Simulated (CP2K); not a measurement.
Consider 1,2,3-triazole at its PBE geometry (Å).

```xyz
8

C    -0.7870   -0.5906    0.2469
C    -0.6691    0.7308   -0.2172
N     0.6335    1.0178   -0.3851
N     1.2325   -0.1169   -0.0202
N     0.4426   -1.1225    0.3630
H    -1.6657   -1.1736    0.4972
H    -1.4284    1.4724   -0.4359
H     2.2417   -0.2174   -0.0488
```

Method: CP2K XAS_TDP, all-electron GAPW, PBEh(45%), aug-cc-pVDZ, TDA, no relativity.

**Question.** Where do the N K-edge lines lie, and how strong are they?

Leading lines: N3 395.94 eV and N4 398.32 eV. The leading line of an atom is its first one with 35 % of the strongest within 2.5 eV of its lowest line over the strength cut. 

The first six lines of each atom with a strength over 0.0015:

```
                           atom  energy (eV)  states  strength, one atom
N3 (bonded to C and N), 2 alike       395.94       1              0.0541
                                      400.07       1              0.0049
                                      400.77       1              0.0031
                                      401.26       1              0.0022
                                      401.40       1              0.0065
                                      402.23       1              0.0349
       N4 (bonded to 2 N and H)       398.32       1              0.0380
                                      400.86       1              0.0170
                                      403.22       1              0.0057
                                      403.48       1              0.0183
                                      403.56       1              0.0032
                                      404.30       1              0.0080
```

Lines are vertical, at one geometry, with no vibrational structure. Without a correction of the core level, line positions, and the gaps between valence and Rydberg lines, follow the share of exact exchange. At this level such K lines come out 3 to 6 eV under measured ones. These values hold no scalar relativity, about 0.2 eV for N 1s. Rydberg lines, and the discretised continuum above threshold, depend on the basis and the box.

Run time: 48 s on 2 threads of Arm Neoverse V2, shared host (CP2K, core-level spectrum, PBEh(45%), all-electron, C2H3N3, 8 atoms, basis aug-cc-pVDZ).

[Banner, clock and machine lines of the logs are left out without a mark of their own.]

[Logs are printed without paths, hosts, clocks, repeated set-up lines and the standing remarks that a program may print on its own settings, such as how far it seeks lower states.]

[Hosts, paths, dates, database ids (printed as entryN), source tags and the programs' standing remarks are cut or masked in the printed files.]
